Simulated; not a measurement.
Entries from a set of simulations; values are calculated unless marked as measured.

```cif
data_crmo5
_symmetry_space_group_name_H-M 'P 1'
_symmetry_Int_Tables_number 1
_cell_length_a 4.4548
_cell_length_b 4.4548
_cell_length_c 24.7830
_cell_angle_alpha 90.000
_cell_angle_beta 90.000
_cell_angle_gamma 90.000
_cell_volume 491.82
loop_
_atom_site_label
_atom_site_type_symbol
_atom_site_fract_x
_atom_site_fract_y
_atom_site_fract_z
_atom_site_occupancy
Mo1 Mo 0.00000 0.50000 0.34298 1
Mo2 Mo 0.50000 0.00000 0.34298 1
Mo3 Mo 0.00000 0.00000 0.40653 1
Mo4 Mo 0.50000 0.50000 0.40653 1
Mo5 Mo 0.00000 0.50000 0.47060 1
Mo6 Mo 0.50000 0.00000 0.47060 1
Mo7 Mo 0.00000 0.00000 0.53307 1
Mo8 Mo 0.50000 0.50000 0.53307 1
Mo9 Mo 0.00000 0.50000 0.59938 1
Mo10 Mo 0.50000 0.00000 0.59938 1
Cr11 Cr 0.00000 0.00000 0.64876 1
Cr12 Cr 0.50000 0.50000 0.64877 1
_calc_subject 'Simulated STM of Cr monolayer on Mo(100), started antiferromagnetic'
_calc_method 'plane-wave DFT, PBE, built-in PAW; Tersoff-Hamann images (and 1 further level or step)'
_calc_program 'unnamed code'
_calc_settings_of_one_run 'cutoff 420 eV, 14×14×1 k-mesh, Fermi-Dirac occupations, smearing width 0.05 eV, collinear spin, surface Cr monolayer on Mo(100), started antiferromagnetic, biases (-0.05, -0.4, -1.2, 0.05, 0.4, 1.2) V, heights (3.5) Å, starting moments 0 0 0 0 0 0 0 0 0 0 3 -3 μB'
_calc_cost '4 runs, 42 min in all on 4 threads of Arm Neoverse N1, shared host (the runs of this entry)'
_calc_notes 'In doubt: warnings of the run leave room for a lower electronic state, so energies may not be the lowest and differences between runs may mislead. The run is spin-polarised, with a total moment of -0.01 μB a cell (absolute 3.83). The program’s warnings: look outside group, minimisation memory short and other magnetic order. Windows of 0.1 eV or less hold few states of the mesh, so their images are sensitive to sampling. The in-plane cell was held at the value typed in, not relaxed. Spin-orbit coupling is left out, which matters for the bands of elements this heavy. The program flags that a lower electronic or magnetic state may exist in some of these runs, so differences between them are in doubt.'
_calc_work_function '3.97 eV'
_calc_filled_states_sample_bias_minus_0p05_v_setpoint_the_mean_density_at_3p5_a 'corrugation 0.35 Å, highest over Mo'
_calc_filled_states_sample_bias_minus_0p4_v_setpoint_the_mean_density_at_3p5_a 'corrugation 0.0035 Å, too flat to name a site'
_calc_filled_states_sample_bias_minus_1p2_v_setpoint_the_mean_density_at_3p5_a 'corrugation 0.040 Å, highest over Mo'
_calc_empty_states_sample_bias_plus_0p05_v_setpoint_the_mean_density_at_3p5_a 'corrugation 0.021 Å, highest 1.5 Å off the nearest upper atom (Cr)'
_calc_empty_states_sample_bias_plus_0p4_v_setpoint_the_mean_density_at_3p5_a 'corrugation 0.13 Å, highest over Cr'
_calc_empty_states_sample_bias_plus_1p2_v_setpoint_the_mean_density_at_3p5_a 'corrugation 0.17 Å, highest over Cr'
```

[Logs are printed without paths, hosts, clocks, repeated set-up lines and the standing remarks that a program may print on its own settings, such as how far it seeks lower states.]

[Hosts, paths, dates, database ids (printed as entryN), source tags and the programs' standing remarks are cut or masked in the printed files.]
